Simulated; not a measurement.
# linear Ni chain, moments started antiparallel under tension and compression

Wanted: energy, moment and open channels of the linear Ni chain, moments started antiparallel from 12 % compression to 30 % stretch.

Method: DFT PBE, plane waves, PAW; relaxation of a chain's period, in the first sound run; inputs show where later runs differ.

## Step 1: The structure

The cell holds 2 atoms: 2 Ni. Its edges and angles: a = 7.500 Å, b = 7.500 Å, c = 4.712 Å, α = 90.0°, β = 90.0°, γ = 90.0°. Vacuum lies along a and b. The structure's axis is c.

## Step 2: The relaxed wire

Band widths follow the bond lengths, so the chain is relaxed first. The atoms and the third cell vector are free; the box across stays fixed as vacuum. Moments are seeded so that a magnetic state can form if it lies lower. A Fermi-Dirac smearing is set since the result may be a metal. The pressure printed is a third of the stress's trace over the whole box, vacuum included; only the stress along the axis is relaxed.

input.yaml reads:

```yaml
crystal:
  lattice:
    - [7.5, 0.0, 0.0]
    - [0.0, 7.5, 0.0]
    - [0.0, 0.0, 4.712]
  atoms:
    - { symbol: Ni, position: [0.5, 0.5, 0.0], spin: 1.0 }
    - { symbol: Ni, position: [0.5, 0.5, 0.5], spin: -1.0 }
magnetization:
  spin_polarized: true
kpoints:
  mp_grid: { grid: [1, 1, 17] }
scf:
  occupations: { method: fermi_dirac, width: 0.05 }
hamiltonian:
  xc: pbe
relax:
  cell: { fix: [a, b, alpha, beta, gamma] }
  max_steps: 60
```

The run is started by

```
> dft run input.yaml --threads 4 --pin off --max-ram 8192MiB --backend cpu --events-out ev --progress --plain --runs-dir out
```

Then come: at a set period, period over the relaxed period 0.88, k-mesh 1×1×22; the chain at a fixed length, period over the relaxed period 0.92, k-mesh 1×1×21; the chain at a fixed length, period over the relaxed period 0.96, k-mesh 1×1×20; at a set period, period over the relaxed period 1, k-mesh 1×1×19; at a set period, period over the relaxed period 1.04, k-mesh 1×1×19; the chain at a fixed length, period over the relaxed period 1.08, k-mesh 1×1×18; at a set period, period over the relaxed period 1.13, k-mesh 1×1×17; at a set period, period over the relaxed period 1.2, k-mesh 1×1×16; at a set period, period over the relaxed period 1.3, k-mesh 1×1×15; side by side; A repeat with changed settings.

In doubt: warnings of the run leave room for a lower electronic state (in some of the runs), so energies may not be the lowest and differences between runs may mislead.

Q: Predict the conductance at period × 0.88 and absolute moment at period × 1.0.

The moment is 0.23 μB at the shortest period and 2.64 μB at the longest; it jumps by 2.01 μB between two neighbouring lengths, a change of magnetic state rather than a smooth growth. The conductance goes from 4.07 G₀ at the shortest period to 1.30 G₀ at the longest, while the magnetic state changes too. The relaxation ended on 0.00 μB and the later run at its final period on 2.34 μB; the two differ in mesh and start, so the moment is sensitive to these here.

```
relaxed cell length              : 4.268 Å
conductance at period × 0.88     : 4.07 G₀
conductance at period × 1.0      : 3.00 G₀
conductance at period × 1.13     : 2.16 G₀
absolute moment at period × 0.88 : 0.232 μB
absolute moment at period × 1.0  : 2.34 μB
absolute moment at period × 1.3  : 2.64 μB
```

At the relaxed period it is a straight line with bonds of 2.13 Å, as the straight start enforces by symmetry. Transport is coherent and elastic here: the atoms are frozen, so scattering by vibrations plays no part. No search over magnetic orders was made; another may lie lower. The program warns that another magnetic order came up in at least one run, so relaxation and transmission may not share one magnetic state, and it may not be the lowest. Conductances of a perfect chain off the multiples of half a G0 come from band edges within the thermal window; the square box also splits pairs of bands that an isolated chain keeps degenerate, which moves such edges.

Wall times in the study that this comes from, which may hold more runs than are used here (PBE, spin-polarised, Ni, 2 atoms, cutoff 420 eV), all on 4 threads of Arm Neoverse V2, shared host:

| run | k-mesh | runs | wall time |
| --- | --- | --- | --- |
| cell relaxation | 1×1×17 | 1 | 13 s |
| SCF and transmission | 1×1×22 | 1 | 35 s |
| SCF and transmission | 1×1×21 | 1 | 46 s |
| SCF and transmission | 1×1×20 | 1 | 94 s |
| SCF and transmission | 1×1×19 | 2 | 88 to 89 s each |
| SCF and transmission | 1×1×18 | 1 | 2.1 min |
| SCF and transmission | 1×1×17 | 1 | 2 min |
| SCF and transmission | 1×1×16 | 1 | 1.7 min |
| SCF and transmission | 1×1×15 | 1 | 2 min |
| SCF and transmission (altered settings) | 1×1×19 | 1 | 86 s |

[Logs are printed without paths, hosts, clocks, repeated set-up lines and the standing remarks that a program may print on its own settings, such as how far it seeks lower states.]

[Hosts, paths, dates, database ids (printed as entryN), source tags and the programs' standing remarks are cut or masked in the printed files.]
